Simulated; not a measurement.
# 3-layer 1T-SnS2 (AB) in a perpendicular field

What dipole does a perpendicular field induce in the 3-layer 1T-SnS2 (AB), and does the gap follow? A positive field points along +c.

Method: plane-wave DFT, PBE-D3(BJ), built-in PAW.

## Step 1: The structure

The cell holds 9 atoms: 6 S and 3 Sn. Cell: a = 3.700 Å, b = 3.700 Å, c = 53.846 Å, α = 90.0°, β = 90.0°, γ = 120.0°. Regions: layer 1: 1T-SnS2, 3 atoms (2 S and 1 Sn); layer 2: 1T-SnS2, 3 atoms (2 S and 1 Sn); layer 3: 1T-SnS2, 3 atoms (2 S and 1 Sn). Vacuum lies along c.

As a file:

```cif
data_structure
_symmetry_space_group_name_H-M 'P 1'
_symmetry_Int_Tables_number 1
_cell_length_a 3.7000
_cell_length_b 3.7000
_cell_length_c 53.8455
_cell_angle_alpha 90.000
_cell_angle_beta 90.000
_cell_angle_gamma 120.000
_cell_volume 638.39
loop_
_atom_site_label
_atom_site_type_symbol
_atom_site_fract_x
_atom_site_fract_y
_atom_site_fract_z
_atom_site_occupancy
S1 S 0.66667 0.33333 0.39372 1
Sn2 Sn 0.00000 0.00000 0.41057 1
S3 S 0.33333 0.66667 0.42743 1
S4 S 0.00000 0.00000 0.48314 1
Sn5 Sn 0.33333 0.66667 0.50000 1
S6 S 0.66667 0.33333 0.51686 1
S7 S 0.66667 0.33333 0.57257 1
Sn8 Sn 0.00000 0.00000 0.58943 1
S9 S 0.33333 0.66667 0.60628 1
```

## Step 2: Relaxation

The starting cell is a guess, so the in-plane lattice and the atoms are relaxed first, with the slab cut off from its images along the normal.

Input file input.yaml:

```yaml
crystal:
  lattice:
    - [3.7, 0.0, 0.0]
    - [-1.85, 3.204293994, 0.0]
    - [0.0, 0.0, 53.84550053]
  atoms:
    - { symbol: S, position: [0.6666666667, 0.3333333333, 0.3937190627] }
    - { symbol: Sn, position: [0.0, 0.0, 0.4105743879] }
    - { symbol: S, position: [0.3333333333, 0.6666666667, 0.4274297131] }
    - { symbol: S, position: [0.0, 0.0, 0.4831446748] }
    - { symbol: Sn, position: [0.3333333333, 0.6666666667, 0.5] }
    - { symbol: S, position: [0.6666666667, 0.3333333333, 0.5168553252] }
    - { symbol: S, position: [0.6666666667, 0.3333333333, 0.5725702869] }
    - { symbol: Sn, position: [0.0, 0.0, 0.5894256121] }
    - { symbol: S, position: [0.3333333333, 0.6666666667, 0.6062809373] }
  periodic: [true, true, false]
kpoints:
  mp_grid: { grid: [12, 12, 1] }
hamiltonian:
  xc: pbe
  dispersion: d3bj
scf:
  occupations: { method: fermi_dirac, width: 0.05 }
  convergence: { dr2_threshold: 1.0e-09 }
relax:
  f_tol: 0.004
  max_steps: 90
  cell: {}
output:
  write_potential: true
  write_density: true
  volumetric_format: npy
```

The run is started by

```console
$ dft run input.yaml --threads 4 --pin off --max-ram 8192MiB --backend cpu --events-out ev --progress --plain --runs-dir out
```

Numbers of over 12 decimals in the logs are rounded to 6 here.

The program printed:

```text
Warning: relax.cell: scf.convergence.dr2_threshold = 1e-9 eV is looser than the 1.95690676886e-10 eV advised for a relaxation that steers and ends on the stress (1e-10 eV for each atom of the cell: 9, times the square of relax.cell.stress_2d_tol = 0.05 N/m over 21.4 Å (the atoms' height at the walk's start and 5 Å past either face), 2.331e-2 GPa, over a crystal's default 0.05). What an SCF threshold leaves in a stress goes as its square root, and in the free energy as the threshold itself, and one threshold admits the most on a small cell: [figures from the program's tests cut] Set scf.convergence.dr2_threshold to 1.95690676886e-10 eV or tighter. [rest of the remark cut]
Engine: dft, aarch64-unknown-linux-gnu
Pseudopotentials: kind: paw
Pseudopotential: S, paw, valence charge 6, recommended cutoff 420 eV (normal), S.paw
Pseudopotential: Sn, paw, valence charge 14, recommended cutoff 420 eV (normal), Sn.paw
Functional definition: PBE
  parameter kappa = 0.804
  parameter beta = 0.066725
  exchange = pbe_x(kappa = kappa, mu = beta*pi^2/3)
  correlation = pbe_c(beta = beta)
Crystal: 9 atoms, lattice volume = 638.386 Å³
Basis set: ecut = 420 eV, 12527 PW (Γ), exchange–correlation on 50×50×720 points (8 copies of the dense FFT grid, shifted against one another)
Bands: 48, of which v1, the nominal top of the filled ones, is band 39 counted from 1 (38 counted from 0)
Symmetry: 6 space group operations
Space group: P3m1 (ITA 156), of the structure as read, at distance tolerance 8.6e-5 Å
k-points: 19 of 144 (time reversal used)
Non-local potential: S, projectors of the file, l = 0: 2, l = 1: 2, l = 2: 2
Non-local potential: Sn, projectors of the file, l = 0: 2, l = 1: 2, l = 2: 2, l = 3: 2
PAW form: soft (Blöchl's): semilocal exchange-correlation on the pseudo side does not see the compensation charge
PAW one-centre angular grid: S, 110 points (default); XC on 64 Gauss nodes
PAW one-centre angular grid: Sn, 590 points (default); XC on 64 Gauss nodes
Initial density: superposition of atomic densities (neutral atoms: chi_scale 0, normalization atom), corrected by the library's trained network
Initial wavefunctions: pseudopotential atomic-orbital guess
Functional: x = pbe(κ = 0.804, μ = 0.219515), c = pbe(β = 0.066725)
SCF iter   1: F=—  HF=-23480.264374 eV  |F-HF|=—  |Δ(HF+E_count)|=         —  Δρ=2.78e-3  dr2=6.44e-2  ethr=1.77e-3  ⟨swp⟩=22.6  Hψ=8030  notcnv=0  defer=13
preconditioner: auto → Resta (q_TF=auto, 1.922 Å⁻¹)  ε∞=1.6  [insulator: Δε(μ)=0.837 eV  Ē_g=16.493 eV  σ=0.050 eV  W_gap=1.00  n_scr=32 (ndim 8)  ℏωp=13.0 eV  f_vac=0.718  D(μ)=0.00/eV (n_scr^D=0)  ε∞_Penn≈1.6  vacuum switching on, ρ_ref=2.0e-2 e/Å³]
SCF iter   2: F=—  HF=-23480.239896 eV  |F-HF|=—  |Δ(HF+E_count)|=   2.45e-2  Δρ=9.90e-4  dr2=6.71e-3  ethr=8.25e-5  ⟨swp⟩=3.5  Hψ=2343  notcnv=0  defer=54
SCF iter   3: F=—  HF=-23480.240145 eV  |F-HF|=—  |Δ(HF+E_count)|=   2.49e-4  Δρ=4.87e-4  dr2=7.40e-3  ethr=8.61e-6  ⟨swp⟩=3.7  Hψ=2260  notcnv=0  defer=54
SCF iter   4: F=—  HF=-23480.239423 eV  |F-HF|=—  |Δ(HF+E_count)|=   7.22e-4  Δρ=2.53e-4  dr2=6.10e-4  ethr=8.61e-6  ⟨swp⟩=3.2  Hψ=1390  notcnv=0  defer=54
SCF iter   5: F=—  HF=-23480.239686 eV  |F-HF|=—  |Δ(HF+E_count)|=   2.63e-4  Δρ=8.80e-5  dr2=1.75e-4  ethr=7.82e-7  ⟨swp⟩=3.3  Hψ=1904  notcnv=0  defer=52
SCF iter   6: F=—  HF=-23480.239686 eV  |F-HF|=—  |Δ(HF+E_count)|=   1.16e-7  Δρ=4.04e-5  dr2=1.20e-5  ethr=2.25e-7  ⟨swp⟩=3.1  Hψ=1605  notcnv=0  defer=52
SCF iter   7: F=—  HF=-23480.239762 eV  |F-HF|=—  |Δ(HF+E_count)|=   7.63e-5  Δρ=1.41e-5  dr2=2.06e-6  ethr=1.54e-8  ⟨swp⟩=3.1  Hψ=2088  notcnv=0  defer=52
SCF iter   8: F=—  HF=-23480.239804 eV  |F-HF|=—  |Δ(HF+E_count)|=   4.12e-5  Δρ=5.82e-6  dr2=3.31e-7  ethr=2.64e-9  ⟨swp⟩=2.7  Hψ=1898  notcnv=0  defer=52
SCF iter   9: F=—  HF=-23480.239804 eV  |F-HF|=—  |Δ(HF+E_count)|=   1.02e-7  Δρ=1.76e-6  dr2=1.26e-7  ethr=4.24e-10  ⟨swp⟩=3.0  Hψ=1930  notcnv=0  defer=52
SCF iter  10: F=—  HF=-23480.239804 eV  |F-HF|=—  |Δ(HF+E_count)|=   1.04e-8  Δρ=7.37e-7  dr2=1.34e-8  ethr=1.62e-10  ⟨swp⟩=3.2  Hψ=1704  notcnv=0  defer=52
SCF iter  11: F=-23480.239804 eV  HF=-23480.239804 eV  |F-HF|=1.51e-9  |Δ(HF+E_count)|=   1.01e-8  Δρ=2.97e-7  dr2=8.09e-10  ethr=1.28e-12  ⟨swp⟩=11.7  Hψ=8880  notcnv=0
SCF 1 converged in 11 iterations: F = -23480.239804 eV  dr2 = 8.09e-10
  greatest PAW one-centre occupation: 0.994 electrons in one spin orbital (limit 2), on the Sn atom at site 1 (counted from 0), in its partial waves of l = 2
relax step   1: F+E_penalty+E_count = -23480.23980374 eV  Δ(F+E_penalty+E_count) = +0.000e0 eV  max|allowed force component| = 6.113e0 eV/Å  Δτ_max = 0.0000 Å  P = +73.404 N/m  Ω = 638.386 Å³  fix = [c, alpha, beta]  reactions: c +0.000 N/m  (11 SCF iters, accepted)
Crystal: 9 atoms, lattice volume = 667.306 Å³
Basis set: ecut = 420 eV, 13091 PW (Γ), exchange–correlation on 50×50×720 points (8 copies of the dense FFT grid, shifted against one another)
Initial density: handed on by an earlier stage of this run
Initial wavefunctions: those handed on with the density
iter 1 solved again at ethr=5.47e-4 eV; its pass at ethr=3.10e-3 eV (dr2=4.27e-1 eV) is discarded
SCF iter   1: F=—  HF=-23486.499318 eV  |F-HF|=—  |Δ(HF+E_count)|=         —  Δρ=6.44e-3  dr2=4.24e-1  ethr=5.47e-4  ⟨swp⟩=4.4  Hψ=6869  notcnv=0
preconditioner: auto → LDOS  [insulator: Δε(μ)=0.238 eV  Ē_g=15.902 eV  σ=0.050 eV  W_gap=0.66  n_scr=32 (ndim 8)  ℏωp=12.7 eV  f_vac=0.714  D(μ)=0.15/eV (n_scr^D=2)  ε∞_Penn≈1.6  β→1.0]
SCF iter   2: F=—  HF=-23486.655490 eV  |F-HF|=—  |Δ(HF+E_count)|=   1.56e-1  Δρ=5.92e-3  dr2=8.93e-1  ethr=5.44e-4  ⟨swp⟩=6.6  Hψ=3139  notcnv=0  defer=17
SCF iter   3: F=—  HF=-23486.409333 eV  |F-HF|=—  |Δ(HF+E_count)|=   2.46e-1  Δρ=1.37e-3  dr2=3.31e-2  ethr=5.44e-4  ⟨swp⟩=4.3  Hψ=1898  notcnv=0  defer=37
SCF iter   4: F=—  HF=-23486.408850 eV  |F-HF|=—  |Δ(HF+E_count)|=   4.82e-4  Δρ=9.87e-4  dr2=4.29e-2  ethr=4.24e-5  ⟨swp⟩=4.8  Hψ=2476  notcnv=0  defer=44
SCF iter   5: F=—  HF=-23486.402649 eV  |F-HF|=—  |Δ(HF+E_count)|=   6.20e-3  Δρ=2.37e-4  dr2=1.80e-3  ethr=4.24e-5  ⟨swp⟩=3.7  Hψ=1489  notcnv=0  defer=40
SCF iter   6: F=—  HF=-23486.402406 eV  |F-HF|=—  |Δ(HF+E_count)|=   2.44e-4  Δρ=6.91e-5  dr2=4.45e-5  ethr=2.30e-6  ⟨swp⟩=3.3  Hψ=1864  notcnv=0  defer=38
SCF iter   7: F=—  HF=-23486.402372 eV  |F-HF|=—  |Δ(HF+E_count)|=   3.39e-5  Δρ=2.11e-5  dr2=6.36e-6  ethr=5.71e-8  ⟨swp⟩=3.1  Hψ=2118  notcnv=0  defer=38
SCF iter   8: F=—  HF=-23486.402414 eV  |F-HF|=—  |Δ(HF+E_count)|=   4.24e-5  Δρ=7.67e-6  dr2=5.84e-7  ethr=8.15e-9  ⟨swp⟩=2.9  Hψ=1993  notcnv=0  defer=38
[...]
relax step  12: F+E_penalty+E_count = -23490.84920730 eV  Δ(F+E_penalty+E_count) = -6.891e-3 eV  max|allowed force component| = 1.115e-2 eV/Å  Δτ_max = 0.1081 Å  P = +0.149 N/m  Ω = 625.777 Å³  energy of the carried Pulay correction = +2.478e-3 eV  fix = [c, alpha, beta]  reactions: c +0.000 N/m  (13 SCF iters, accepted)
relax step  13: F+E_penalty+E_count = -23490.84935055 eV  Δ(F+E_penalty+E_count) = -1.432e-4 eV  max|allowed force component| = 1.262e-2 eV/Å  Δτ_max = 0.0293 Å  P = -0.228 N/m  Ω = 626.946 Å³  energy of the carried Pulay correction = +2.247e-3 eV  fix = [c, alpha, beta]  reactions: c -0.000 N/m  (11 SCF iters, accepted)
relax step  14: F+E_penalty+E_count = -23490.84966096 eV  Δ(F+E_penalty+E_count) = -3.104e-4 eV  max|allowed force component| = 1.814e-3 eV/Å  Δτ_max = 0.0098 Å  P = -0.004 N/m  Ω = 626.101 Å³  energy of the carried Pulay correction = +2.414e-3 eV  fix = [c, alpha, beta]  reactions: c -0.000 N/m  (10 SCF iters, accepted)
relax step  15: F+E_penalty+E_count = -23490.84865405 eV  Δ(F+E_penalty+E_count) = +1.007e-3 eV  max|allowed force component| = 1.596e-3 eV/Å  Δτ_max = 0.0000 Å  P = -0.104 N/m  Ω = 626.101 Å³  fix = [c, alpha, beta]  reactions: c -0.000 N/m  stress off target by 1.04e-1 N/m on what of the cell is left free  SCF on the basis re-selected at this cell (its energy is not comparable with the rows above)  (5 SCF iters)
relax step  16: F+E_penalty+E_count = -23490.84870875 eV  Δ(F+E_penalty+E_count) = -5.470e-5 eV  max|allowed force component| = 1.265e-2 eV/Å  Δτ_max = 0.0060 Å  P = +0.012 N/m  Ω = 625.302 Å³  energy of the carried Pulay correction = +6.858e-5 eV  fix = [c, alpha, beta]  (9 SCF iters, rejected (line search))
relax step  17: F+E_penalty+E_count = -23490.84872443 eV  Δ(F+E_penalty+E_count) = -7.039e-5 eV  max|allowed force component| = 1.854e-4 eV/Å  Δτ_max = 0.0018 Å  P = -0.004 N/m  Ω = 625.634 Å³  energy of the carried Pulay correction = +4.015e-5 eV  fix = [c, alpha, beta]  reactions: c -0.000 N/m  (9 SCF iters, accepted)
iter 1 solved again at ethr=2.27e-7 eV; its pass at ethr=3.10e-3 eV (dr2=1.77e-4 eV) is discarded
SCF iter   1: F=—  HF=-23490.848646 eV  |F-HF|=—  |Δ(HF+E_count)|=         —  Δρ=1.06e-6  dr2=4.30e-9  ethr=2.27e-7  ⟨swp⟩=5.8  Hψ=10381  notcnv=0
eigensolver tolerance schedule: the retry pair's looser diagonalisation over-reported the residual by 41102.40 of it (diagonalisation noise at an unbounded share of the residual, at the tolerance the schedule requests for it); recorded, not acted on — ethr = c·dr2/N_el stays at c = 1.0e-1
preconditioner: auto → Resta (q_TF=auto, 1.928 Å⁻¹)  ε∞=1.7  [insulator: Δε(μ)=1.326 eV  Ē_g=15.502 eV  σ=0.050 eV  W_gap=1.00  n_scr=32 (ndim 8)  ℏωp=13.1 eV  f_vac=0.650  D(μ)=0.00/eV (n_scr^D=0)  ε∞_Penn≈1.7  vacuum switching on, ρ_ref=1.7e-2 e/Å³]
SCF iter   2: F=—  HF=-23490.848683 eV  |F-HF|=—  |Δ(HF+E_count)|=   3.66e-5  Δρ=7.18e-7  dr2=6.63e-9  ethr=5.52e-12  ⟨swp⟩=6.7  Hψ=4301  notcnv=0
SCF iter   3: F=—  HF=-23490.848683 eV  |F-HF|=—  |Δ(HF+E_count)|=  4.87e-10  Δρ=4.77e-7  dr2=1.14e-9  ethr=5.52e-12  ⟨swp⟩=2.1  Hψ=1180  notcnv=0
SCF iter   4: F=-23490.848683 eV  HF=-23490.848683 eV  |F-HF|=7.64e-11  |Δ(HF+E_count)|=  8.37e-11  Δρ=3.54e-7  dr2=5.37e-10  ethr=1.28e-12  ⟨swp⟩=17.7  Hψ=7941  notcnv=0
SCF 18 converged in 4 iterations: F = -23490.848683 eV  dr2 = 5.37e-10
relax step  18: F+E_penalty+E_count = -23490.84868295 eV  Δ(F+E_penalty+E_count) = +4.148e-5 eV  max|allowed force component| = 1.892e-4 eV/Å  Δτ_max = 0.0000 Å  P = -0.004 N/m  Ω = 625.634 Å³  fix = [c, alpha, beta]  reactions: c -0.000 N/m  stress off target by 3.68e-3 N/m on what of the cell is left free  SCF on the basis re-selected at this cell (its energy is not comparable with the rows above)  (4 SCF iters)
basis re-selected at this cell: Δ(F+E_penalty+E_count) = +4.148e-5 eV, ΔP = +0.000 N/m vs the last step (what re-selecting the basis moved, of the pressure what is left beyond the Pulay correction that the steps carried, after the strain that the cell walked since its last selection, with what the two solves' SCF thresholds leave and, on support functions, any second-order correction that the steps lacked; it is no m [...]
WARN: The output density's exchange-correlation potential varies sharply where the density is thin. Do not read a vacuum level from v_tot or v_xc, or from such a field of the output density. On a cell that repeats whose density bears no net charge and no dipole along the vacuum's axis use v_es (v_loc + v_h of the components); under efield.dipole_correction with no amplitude use v_es + v_field, which holds any externa [...]
SCF converged after 4 iterations
Free energy (F): -23490.848683 eV
Harris-Foulkes:  -23490.848683 eV  (|F-HF|=7.64e-11)
Internal energy: -23490.848683 eV  (E = F + TS)
E sigma→0 (E₀):  -23490.848683 eV
Entropy (-TS):   -0.000000 eV (-0.000 meV/atom)
Fermi energy:    -6.013162 eV
--- Per-component energies (eV) ---
  E_band       = -1377.934717
  E_kinetic    = 1200.893499
  E_local      = -356819.120713  (includes V_loc(G=0)·N_el)
  E_nonlocal   = 80.972730
  E_hartree    = 178044.969229
  E_xc         = -1723.666833
  E_vxc        = -805.596779  (∫ρ·V_xc dr)
  E_paw        = -16029.836042  (= ΣΔE_a)
  E_vpaw       = -1125.018538  (= ΣTr[D̂ρ^β])
  E_aug_tail   = 0.000008  (compensation charges beyond the density's cutoff)
  E_ewald      = 171757.453675
  E_disp       = -2.514237  (pairwise vdW)
  E_smearing   = -0.000000  (= −TS)
  E_closure    = 0.000000  (closes the sum)
  Σ components = -23490.848683   (vs F -23490.848683, Δ=0.00e0)
--- Forces (eV/Å), atoms counted from 1 ---
  atom   1  S      0.00000000    -0.00000000    -0.00018911
  atom   2  Sn    -0.00000000     0.00000000    -0.00011374
  atom   3  S      0.00000000     0.00000000    -0.00005292
  atom   4  S     -0.00000000    -0.00000000    -0.00000175
  atom   5  Sn     0.00000000     0.00000000     0.00007592
  atom   6  S      0.00000000     0.00000000     0.00008525
  atom   7  S      0.00000000    -0.00000000    -0.00000304
  atom   8  Sn    -0.00000000    -0.00000000     0.00007289
  atom   9  S      0.00000000     0.00000000     0.00012694
  max |Σ_I F_I| component: 4.38e-7 eV/Å
--- 2D stress c σ (N/m, compression-positive) ---
       -0.003684       0.000000      -0.000000
        0.000000      -0.003684      -0.000000
       -0.000000      -0.000000      -0.000000
  P = ½ c Tr σ = -0.0037 N/m
--- Band table (eV; the first three rows and the last of 19) ---
  k-point 0: bands = [... 35 lower, -6.8630, -6.8630, -6.8423, -6.8423, -4.5851, -4.2458, -3.8521, -2.9755, ... 5 higher]
  k-point 1: bands = [... 35 lower, -6.9740, -6.8538, -6.7947, -6.7677, -4.2214, -3.9711, -3.6992, -2.5794, ... 5 higher]
  k-point 2: bands = [... 35 lower, -6.9444, -6.8510, -6.7778, -6.7386, -3.8925, -3.8045, -3.7286, -2.1858, ... 5 higher]
  k-point 18: bands = [... 35 lower, -7.4760, -7.4351, -7.4270, -7.1429, -4.1240, -4.0933, -4.0747, -1.1499, ... 5 higher]
  the weakly bound empty levels are not read free of the cell's end (no_gap_told)
--- Relaxed structure (16 steps of the walk, 15 accepted, 2 SCFs on fresh bases) ---
  F+E_penalty+E_count = -23490.84868295 eV   max|allowed force component| = 1.892e-4 eV/Å   (the final SCF, on the basis selected at the relaxed cell)
  cell:  # Å, volume = 625.6338 Å³
    - [3.662858, 0.0, 0]
    - [-1.831429, 3.172128, 0]
    - [0, 0, 53.84550053]
  atoms:
    - { symbol: S, position: [0.666667, 0.333333, 0.358181] }
    - { symbol: Sn, position: [-2.676417454537126e-17, 0, 0.385727] }
    - { symbol: S, position: [0.333333, 0.666667, 0.413221] }
    - { symbol: S, position: [-1.580348987311121e-17, 0, 0.468473] }
    - { symbol: Sn, position: [0.333333, 0.666667, 0.495966] }
    - { symbol: S, position: [0.666667, 0.333333, 0.523493] }
    - { symbol: S, position: [0.666667, 0.333333, 0.590751] }
    - { symbol: Sn, position: [3.1109526857070696e-17, 0, 0.618308] }
    - { symbol: S, position: [0.333333, 0.666667, 0.645881] }
```

Elapsed: 6.2 min, on 4 threads of Arm Neoverse V1, shared host; peak memory 1.3 GiB; 25 min of CPU time.

Step by step:

```csv
step,energy less that of the first step (eV),largest force component (eV/Å),volume (Å³)
1,0.0000,6.1129,638.39
2,-6.1626,3.2746,667.31
3,-7.9573,1.9683,673.49
4,-8.7255,1.2740,676.78
5,-9.2568,1.1345,664.01
6,-9.7014,0.8984,651.74
7,-10.0524,0.6248,642.41
8,-10.3053,0.3824,635.84
9,-10.4699,0.2027,631.64
10,-10.5623,0.0844,629.06
11,-10.6025,0.0225,627.33
12,-10.6094,0.0112,625.78
13,-10.6095,0.0126,626.95
14,-10.6099,0.0018,626.10
15*,-10.6089,0.0016,626.10
16,-10.6089,0.0126,625.30
17,-10.6089,0.0002,625.63
18*,-10.6089,0.0002,625.63
```

Relaxation steps marked * repeat the geometry before them on a plane-wave basis chosen anew for their cell, so energy and pressure can jump there. Relaxation step 16 was tried and not accepted.

The run keeps the 6 symmetry operations that it works with, so distortions that break them were not tested.

```csv
cell as run,before,after,change
a (Å),3.700,3.663,-1.0 %
b (Å),3.700,3.663,-1.0 %
```

The atoms that moved most (Å, along periodic axes as changes of fractional coordinates times the final cell, across vacuum about the mean position):

```csv
atom,dx,dy,dz,length
S9,0.000,0.000,2.132,2.132
S1,0.000,0.000,-1.914,1.914
Sn8,0.000,0.000,1.555,1.555
Sn2,0.000,0.000,-1.338,1.338
S7,0.000,0.000,0.979,0.979
S4,0.000,0.000,-0.790,0.790
S3,0.000,0.000,-0.765,0.765
S6,0.000,0.000,0.357,0.357
```

The lattice constant a goes from 3.700 to 3.663 Å.

[end of part 1 of 3]

[Logs are printed without paths, hosts, clocks, repeated set-up lines and the standing remarks that a program may print on its own settings, such as how far it seeks lower states.]

[Hosts, paths, dates, database ids (printed as entryN), source tags and the programs' standing remarks are cut or masked in the printed files.]

[Maps of the electrostatic potential energy from the program leave out the sawtooth potential of an applied field or a dipole correction, so their vacuum need not be flat; planar profiles and work functions include it.]
